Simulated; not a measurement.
# Ba2SiGe (Ge on 50 % of the Si sites, one arrangement): unfolded bands, part 4 of 4

Wanted: the spectral function A(k,E) of Ba2SiGe (Ge on 50 % of the Si sites, one arrangement) along the parent's path. Spin–orbit coupling is left out of the bands unless a step names it.

DFT, PBE, plane-wave PAW, default files, scalar-relativistic.

So far. Step 3 (Effective bands): The largest force component on a free atom is 0.021 eV/Å, so the atoms are at rest for these settings too. At the Fermi level the DOS is 4.63 states/eV a cell.

The structure was built from a prototype and need not be the compound's stable phase.

## Step 4: Before relaxation

The unrelaxed cell shows how much of the result comes from relaxation.

File input.yaml:

```yaml
crystal:
  lattice:
    - [2.52125, 5.96775, 0.0]
    - [0.0, 0.0, 8.43]
    - [7.56375, -5.96775, 4.215]
  atoms:
    - { symbol: Ba, position: [0.79, 0.09, 0.07] }
    - { symbol: Ba, position: [0.79, 0.59, 0.07] }
    - { symbol: Ba, position: [0.29, 0.34, 0.57] }
    - { symbol: Ba, position: [0.29, 0.84, 0.57] }
    - { symbol: Ba, position: [0.71, 0.16, 0.43] }
    - { symbol: Ba, position: [0.71, 0.66, 0.43] }
    - { symbol: Ba, position: [0.21, 0.41, 0.93] }
    - { symbol: Ba, position: [0.21, 0.91, 0.93] }
    - { symbol: Si, position: [0.343, 0.0155, 0.219] }
    - { symbol: Ge, position: [0.343, 0.5155, 0.219] }
    - { symbol: Si, position: [0.843, 0.2655, 0.719] }
    - { symbol: Ge, position: [0.843, 0.7655, 0.719] }
    - { symbol: Si, position: [0.157, 0.2345, 0.281] }
    - { symbol: Ge, position: [0.157, 0.7345, 0.281] }
    - { symbol: Si, position: [0.657, 0.4845, 0.781] }
    - { symbol: Ge, position: [0.657, 0.9845, 0.781] }
kpoints:
  mp_grid: { grid: [6, 4, 4] }
scf:
  occupations: { method: fermi_dirac, width: 0.05 }
  n_extra_bands: 25
hamiltonian:
  xc: pbe
  pseudopotentials: { kind: paw }
output:
  forces: true
  stress: true
  efg: { contact_densities: true }
  dos:
    projected: true
    de: 0.05
    e_range: [-30, 12]
    method: { smearing: { sigma: 0.1, scheme: gaussian } }
  eigenstates:
    kpoints:
      - [0.0, 0.0, 0.0]
      - [0.08333333, 0.0, -0.08333333]
      - [0.16666667, 0.0, -0.16666667]
      - [0.25, 0.0, -0.25]
      - [0.33333333, 0.0, -0.33333333]
      - [0.41666667, 0.0, -0.41666667]
      # [... 34 more points ...]
      - [-0.46577033, 0.0, 0.102689]
      - [0.5, 0.0, 0.0]
    e_range: [-9.0, 4.0]
    unfold: { supercell_matrix: [[0, 1, 0], [0, 0, 2], [2, 1, 1]] }
```

Command:

```sh
dft run input.yaml --threads 8 --pin off --max-ram 12288MiB --backend cpu --events-out ev --progress --plain --runs-dir out
```

Numbers of over 12 decimals in the logs are rounded to 6 here.

What it wrote:

```text
[...]
Crystal: 16 atoms, lattice volume = 507.358 Å³
Basis set: ecut = 420 eV, 9911 PW (Γ), exchange–correlation on 90×120×144 points (8 copies of the dense FFT grid, shifted against one another)
Bands: 101, of which v1, the nominal top of the filled ones, is band 76 counted from 1 (75 counted from 0)
Symmetry: 2 space group operations
[...]
k-points: 52 of 96
[...]
SCF iter   1: F=—  HF=-67327.882300 eV  |F-HF|=—  |Δ(HF+E_count)|=         —  Δρ=1.67e-3  dr2=2.83e-2  ethr=1.77e-3  ⟨swp⟩=10.7  Hψ=27674  notcnv=0  defer=188
[...]
SCF iter   8: F=-67327.877240 eV  HF=-67327.877240 eV  |F-HF|=1.88e-8  |Δ(HF+E_count)|=   7.59e-8  Δρ=1.90e-6  dr2=2.95e-8  ethr=6.58e-11  ⟨swp⟩=13.4  Hψ=28613  notcnv=0
SCF 1 converged in 8 iterations: F = -67327.877240 eV  dr2 = 2.95e-8
[...]
SCF converged after 8 iterations
Free energy (F): -67327.877240 eV
[...]
Internal energy: -67327.837730 eV  (E = F + TS)
E sigma→0 (E₀):  -67327.857485 eV
Entropy (-TS):   -0.039510 eV (-2.469 meV/atom)
Fermi energy:    8.780179 eV
[...]
--- Forces (eV/Å), atoms counted from 1 ---
  atom   1  Ba     0.00092107     0.06306342     0.07148270
  atom   2  Ba    -0.00077091     0.03546406    -0.07083986
  atom   3  Ba     0.03706769     0.02811800     0.00207891
  atom   4  Ba    -0.03686184     0.07022022    -0.00123699
  atom   5  Ba    -0.03706769    -0.02811800    -0.00207891
  atom   6  Ba     0.03686184    -0.07022022     0.00123699
  atom   7  Ba    -0.00092107    -0.06306342    -0.07148270
  atom   8  Ba     0.00077091    -0.03546406     0.07083986
  atom   9  Si     0.00145152    -0.22492229     0.26670768
  atom  10  Ge    -0.00599154     0.20467124    -0.27800430
  atom  11  Si    -0.00414675    -0.22248669     0.27087618
  atom  12  Ge    -0.00063521     0.20259354    -0.28180522
  atom  13  Si     0.00414675     0.22248669    -0.27087618
  atom  14  Ge     0.00063521    -0.20259354     0.28180522
  atom  15  Si    -0.00145152     0.22492229    -0.26670768
  atom  16  Ge     0.00599154    -0.20467124     0.27800430
  max |Σ_I F_I| component: 1.73e-18 eV/Å
--- Stress (GPa, compression-positive) ---
        0.694030      -0.004584       0.000298
       -0.004584       0.986666      -0.010266
        0.000298      -0.010266       0.615050
  P = ⅓ Tr σ = 0.7652 GPa (7.652 kbar)
[...]
atom   1  Ba V_zz =    +1.259922   η = 0.7934   by run symmetry: allowed
            electrostatic potential = -9622.899489 V   contact ρ = 2065475.531626 e/Å³
  atom   2  Ba V_zz =    +1.856678   η = 0.3390   by run symmetry: allowed
            electrostatic potential = -9622.863808 V   contact ρ = 2065475.364443 e/Å³
  atom   3  Ba V_zz =    -1.306497   η = 0.9489   by run symmetry: allowed
            electrostatic potential = -9622.892065 V   contact ρ = 2065475.405461 e/Å³
  atom   4  Ba V_zz =    +1.847104   η = 0.7277   by run symmetry: allowed
            electrostatic potential = -9622.871107 V   contact ρ = 2065475.490336 e/Å³
  atom   5  Ba V_zz =    -1.306497   η = 0.9489   by run symmetry: allowed
            electrostatic potential = -9622.892065 V   contact ρ = 2065475.405461 e/Å³
  atom   6  Ba V_zz =    +1.847104   η = 0.7277   by run symmetry: allowed
            electrostatic potential = -9622.871107 V   contact ρ = 2065475.490336 e/Å³
  atom   7  Ba V_zz =    +1.259922   η = 0.7934   by run symmetry: allowed
            electrostatic potential = -9622.899489 V   contact ρ = 2065475.531626 e/Å³
  atom   8  Ba V_zz =    +1.856678   η = 0.3390   by run symmetry: allowed
            electrostatic potential = -9622.863808 V   contact ρ = 2065475.364443 e/Å³
  atom   9  Si V_zz =    -3.542684   η = 0.9447   by run symmetry: allowed
            electrostatic potential = -1361.855039 V   contact ρ = 12814.286939 e/Å³
  atom  10  Ge V_zz =    -8.953858   η = 0.8712   by run symmetry: allowed
            electrostatic potential = -4323.243504 V   contact ρ = 210258.707375 e/Å³
  atom  11  Si V_zz =    -3.559299   η = 0.9395   by run symmetry: allowed
            electrostatic potential = -1361.855460 V   contact ρ = 12814.285831 e/Å³
  atom  12  Ge V_zz =    -8.912943   η = 0.8761   by run symmetry: allowed
            electrostatic potential = -4323.244218 V   contact ρ = 210258.709724 e/Å³
  atom  13  Si V_zz =    -3.559299   η = 0.9395   by run symmetry: allowed
            electrostatic potential = -1361.855460 V   contact ρ = 12814.285831 e/Å³
  atom  14  Ge V_zz =    -8.912943   η = 0.8761   by run symmetry: allowed
            electrostatic potential = -4323.244218 V   contact ρ = 210258.709724 e/Å³
  atom  15  Si V_zz =    -3.542684   η = 0.9447   by run symmetry: allowed
            electrostatic potential = -1361.855039 V   contact ρ = 12814.286939 e/Å³
  atom  16  Ge V_zz =    -8.953858   η = 0.8712   by run symmetry: allowed
            electrostatic potential = -4323.243504 V   contact ρ = 210258.707375 e/Å³
--- Band table (eV; the first three rows and the last of 52) ---
  k-point 0: bands = [... 72 lower, 7.6002, 7.6004, 7.8783, 8.1473, 9.0931, 9.0937, 9.0939, 9.0946, ... 21 higher]
  k-point 1: bands = [... 72 lower, 7.7561, 7.8065, 8.0503, 8.2473, 9.0207, 9.0223, 9.3374, 9.3513, ... 21 higher]
  k-point 2: bands = [... 72 lower, 8.1636, 8.1636, 8.1767, 8.1768, 9.0210, 9.0293, 9.0460, 9.0534, ... 21 higher]
  k-point 51: bands = [... 72 lower, 8.2679, 8.2688, 8.5243, 8.5298, 9.0934, 9.1192, 9.2014, 9.2152, ... 21 higher]
```

It took 39 s on 8 threads of AMD EPYC 7B13 (Zen 3), shared host; peak memory 3.8 GiB; 5 min of CPU time.

Numbers from this step:

```
free energy             : -67327.8772 eV
energy at zero smearing : -67327.8575 eV
smearing term TS        : 0.03951 eV
pressure                : 0.7652 GPa
DOS at the Fermi level  : 4.704 states/eV/cell
```

A(k,E), total over k along the path and E. Zero: Fermi level.

Ten even steps from '0' (0.0 eV⁻¹) to '9' (4.8 eV⁻¹), each cell a mean:
```
896666333333556562253000400120
347436654456664403413555360031
311354355479633563000010005116
666630002541235300000000001556
132011015421022233100014666686
002202450002310342366652000000
012255510012211112200000000000
322211133334432013100035666631
555444323320134322535631000035
555555643333235433453343100000
000000023100210210144323566556
000000000233100023200000000110
000000000000000000000000000000
000000000000000000000000000000
000000002220000000000000000000
221112220012322200000000000000
011110000000000010000000000000
000000000000000002000000000000
000000000000000000200000000000
000000000000000000035433345555
000000000000000000111222221000
000000000000000001100000000000
```
Columns: k along the path (Å⁻¹) from 0 to 3.76 (not evenly spaced); rows upwards: E (eV) from -8.7 to 3.25.

Peaks of A(k,E) at the labelled points: for each region the eleven nearest the zero at most, each over 6 % of that point's highest, and the highest may be left out; weight and spread sum the levels within three half widths or 0.3 eV, so near peaks share levels. Peaks of the spectral function, the first 40 of 65 rows:

```
  point  weight on  E (eV)  A (1/eV)  weight near the peak  rms spread of levels (eV)
      Γ      total    -5.4     3.849                 0.965                          0
      Γ      total   -1.82     4.637                 2.982                      0.129
      Γ      total   -1.56     7.409                 2.982                      0.129
      Γ      total   -0.64      4.03                 0.993                          0
      Γ      total    1.16     4.611                 1.993                      0.105
      Γ      total    1.36      4.71                 1.993                      0.105
      Γ      total    1.74     4.209                 0.969                          0
      Γ      total    2.38       4.2                 1.058                      0.048
      Γ      total    3.08     5.568                 3.918                      0.127
      Γ      total    3.22     6.801                 4.904                      0.151
      Y      total   -5.46     3.803                 0.963                          0
      Y      total   -1.72     7.908                 1.987                      0.006
      Y      total   -1.22     4.253                 1.012                      0.035
      Y      total   -0.48     4.216                 0.984                          0
      Y      total   -0.16     4.278                 0.997                          0
      Y      total    1.58     7.902                  1.98                      0.012
      Y      total    1.98     4.403                 1.022                      0.014
      Y      total    2.66     4.322                 0.989                      0.002
      Y      total    3.04     4.668                 1.972                      0.114
      Y      total    3.26     4.864                 2.954                      0.189
    C_0      total   -4.86     3.854                 0.971                          0
    C_0      total   -2.62     4.049                 1.002                      0.011
    C_0      total   -2.04     4.042                 0.998                       0.01
    C_0      total   -1.12     4.967                 2.002                      0.073
    C_0      total      -1     5.011                 2.002                      0.073
    C_0      total    0.68     4.373                  1.99                       0.12
    C_0      total    0.92     4.456                  1.97                      0.117
    C_0      total    1.66     4.046                 0.999                      0.029
    C_0      total    1.98     4.324                 1.149                      0.081
    C_0      total    2.72     6.272                 2.003                      0.045
SIGMA_0      total   -4.86     3.854                 0.971                          0
SIGMA_0      total   -2.62     4.049                 1.002                      0.011
SIGMA_0      total   -2.04     4.042                 0.998                       0.01
SIGMA_0      total   -1.12     4.967                 2.002                      0.073
SIGMA_0      total      -1     5.011                 2.002                      0.073
SIGMA_0      total    0.68     4.373                  1.99                       0.12
SIGMA_0      total    0.92     4.456                  1.97                      0.117
SIGMA_0      total    1.66     4.046                 0.999                      0.029
SIGMA_0      total    1.98     4.324                 1.149                      0.081
SIGMA_0      total    2.72     6.272                 2.003                      0.045
```

Levels are drawn here with a half width of 0.08 eV, so heights of A(k,E) don't compare between steps with other widths.

Side by side:

```
                               quantity  this run  base run  difference
DOS at the Fermi level (states/eV/cell)    4.7035    4.6299      0.0736
```

## Step 5: Results

```json
{
  "least gap of the main run, on its meshes and path": "under 0.05 eV or none",
  "weight of the stored levels near the edges (6 eV each way at most) held by levels of under half a state": "6 %, in 8.9 levels a point",
  "strongest listed peak within 13 eV of the zero, at 1486.7 eV": "1.1 eV binding, mostly Ge 4p",
  "strongest listed peak within 13 eV of the zero, at 21.2 eV": "0.9 eV binding, led by Ba 5d*"
}
```

What this shows: In Ba2SiGe (Ge on 50 % of the Si sites, one arrangement), 87 % of the unfolded weight of the stored levels near the edges (6 eV each way at most) lies in levels of weight 0.8 or more, which follow one band of the small cell, and 6 % in levels under 0.5; close or degenerate levels can share a band's weight without a visible splitting, and the cell has no clear gap on its mesh. At 21.2 eV the valence spectrum has its highest listed peaks within 10.8 eV at 0.9 eV (mixed, Ba 5d* leading) and 2.0 eV (Ge 4p). The shell named is the one with most of the intensity, cross sections included, not always the one with most states there. In the main run, from 1486.7 eV towards hard X-rays the Ba 5s share grows by 14 points, as its cross section falls more slowly with photon energy than those of the shells it gains on. Semilocal functionals put filled localised shells such as Ge 3d too near the top of the filled states. Spin–orbit coupling is left out, which matters for the heavy atoms here. Point labels of the unfolded spectra are those of the small cell's ideal zone; band tables of other cells use their own zones, and a strained cell shifts the points a little. One cell of 16 atoms and one direction of each star were sampled; over many such cells the split levels would merge into broadened bands.

[Logs are printed without paths, hosts, clocks, repeated set-up lines and the standing remarks that a program may print on its own settings, such as how far it seeks lower states.]

[Hosts, paths, dates, database ids (printed as entryN), source tags and the programs' standing remarks are cut or masked in the printed files.]

[Maps of the electrostatic potential energy from the program leave out the sawtooth potential of an applied field or a dipole correction, so their vacuum need not be flat; work functions include it.]
